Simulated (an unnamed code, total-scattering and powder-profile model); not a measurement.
**Reading a pair distribution function**

The sample is crystalline K2GaSn. Simulated PDF in the usual small-box form: Gaussian pair peaks weighted by bi bj/⟨b⟩² (atomic numbers for X-rays), the baseline −4πρ₀r, resolution damping and a Fourier cut at Qmax. Settings: X-ray weights (bi = Z), Uiso Sn 0.0029, Ga 0.0035, K 0.0039 Å², Qmax 22 Å⁻¹, Qdamp 0.03 Å⁻¹, Qbroad 0 Å⁻¹, δ₂ 0 Å², r up to 15.0 Å.

r in Å, G in Å⁻²: 0.90 -0.3, 1.00 -0.4, 1.10 -0.4, 1.20 -0.4, 1.30 -0.5, 1.40 -0.4, 1.50 -0.5, 1.60 -0.6, 1.70 -0.5, 1.80 -0.6, 1.90 -0.7, 2.00 -0.6, 2.10 -0.7, 2.20 -0.8, 2.30 -0.7, 2.40 -0.9, 2.50 -0.8, 2.60 0.7, 2.70 2.0, 2.80 0.9, 2.90 -0.9, 3.00 -1.1, 3.10 -0.4, 3.20 -0.5, 3.30 -0.7, 3.40 -0.9, 3.50 -1.4, 3.60 -0.1, 3.70 3.8, 3.80 5.3, 3.90 1.8, 4.00 -0.8, 4.10 0.1, 4.20 0.5, 4.30 -0.8, 4.40 -1.2, 4.50 -1.1, 4.60 -1.4, 4.70 -1.5, 4.80 -1.6, 4.90 -1.7, 5.00 -0.8, 5.10 -0.3, 5.20 -0.1, 5.30 0.9, 5.40 1.0, 5.50 -0.7, 5.60 -1.6, 5.70 -1.5, 5.80 -1.2, 5.90 0.8, 6.00 3.1, 6.10 2.3, 6.20 0.6, 6.30 1.4, 6.40 2.7, 6.50 1.1, 6.60 -1.6, 6.70 -1.6, 6.80 0.6, 6.90 1.6, 7.00 0.1, 7.10 -2.1, 7.20 -2.5, 7.30 -1.2, 7.40 1.1, 7.50 3.0, 7.60 3.1, 7.70 1.1, 7.80 -0.6, 7.90 -1.3, 8.00 -2.0, 8.10 -2.1, 8.20 -0.6, 8.30 0.8, 8.40 1.1, 8.50 0.5, 8.60 -0.4, 8.70 -0.9, 8.80 -0.6, 8.90 -0.7, 9.00 -1.4, 9.10 -2.4, 9.20 -2.4, 9.30 0.0, 9.40 2.3, 9.50 1.3, 9.60 0.1, 9.70 2.1, 9.80 3.4, 9.90 1.7, 10.00 -0.5, 10.10 -1.7, 10.20 -2.2, 10.30 -0.7, 10.40 1.7, 10.50 2.3, 10.60 1.1, 10.70 -0.5, 10.80 -1.7, 10.90 -1.9, 11.00 -1.0, 11.10 -0.6, 11.20 -0.7, 11.30 0.1, 11.40 0.8, 11.50 0.0, 11.60 -0.1, 11.70 1.6, 11.80 1.9

**Question.** Assign the peaks at low r and give the coordination.

| maximum (Å) | G (Å⁻²) | heaviest pairs near it |
| --- | --- | --- |
| 2.71 | 2.0 | Sn–Ga 2.706 Å, 2 per Sn on average |
| 3.14 | -0.4 | Ga–Ga 3.208 Å, 2 per Ga on average |
| 3.78 | 5.5 | Sn–K 3.743 to 3.784 Å, 8 per Sn on average; Ga–K 3.770 Å, 4 per Ga on average |
| 4.16 | 0.6 | Ga–K 4.190 Å, 4 per Ga on average; K–K 4.144 Å, 2 per K on average |

Weights bi bj/⟨b⟩² an atom pair: Sn–Sn 2.82, Sn–Ga 1.75, Sn–K 1.07, Ga–Ga 1.09, Ga–K 0.67, K–K 0.41.

Below the shortest distance G follows −4πρ₀r with ρ₀ = 0.0271 Å⁻³, a slope of -0.341 Å⁻³. The cut at Qmax adds ripples of period 2π/Qmax = 0.29 Å.

The structure:

Space group Cmcm (no. 63), a = 11.0577 Å, b = 8.3079 Å, c = 6.4167 Å.

| site | atom | x | y | z |
| --- | --- | --- | --- | --- |
| 4c | Sn | 1/2 | 0.7377 | 3/4 |
| 4b | Ga | 1/2 | 0 | 1/2 |
| 8g | K | 0.8293 | 0.1579 | 1/4 |

A made-up structure: cell and coordinates come from a PBE relaxation of a made-up starting structure.

Cost of the run (unnamed code, cell relaxation, PBE, K2GaSn, 8 atoms, k-mesh 4×4×4, cutoff 420 eV): 27 s of wall time on 4 threads of Arm Neoverse V2, shared host.

[A formula made up here can match a known compound.]
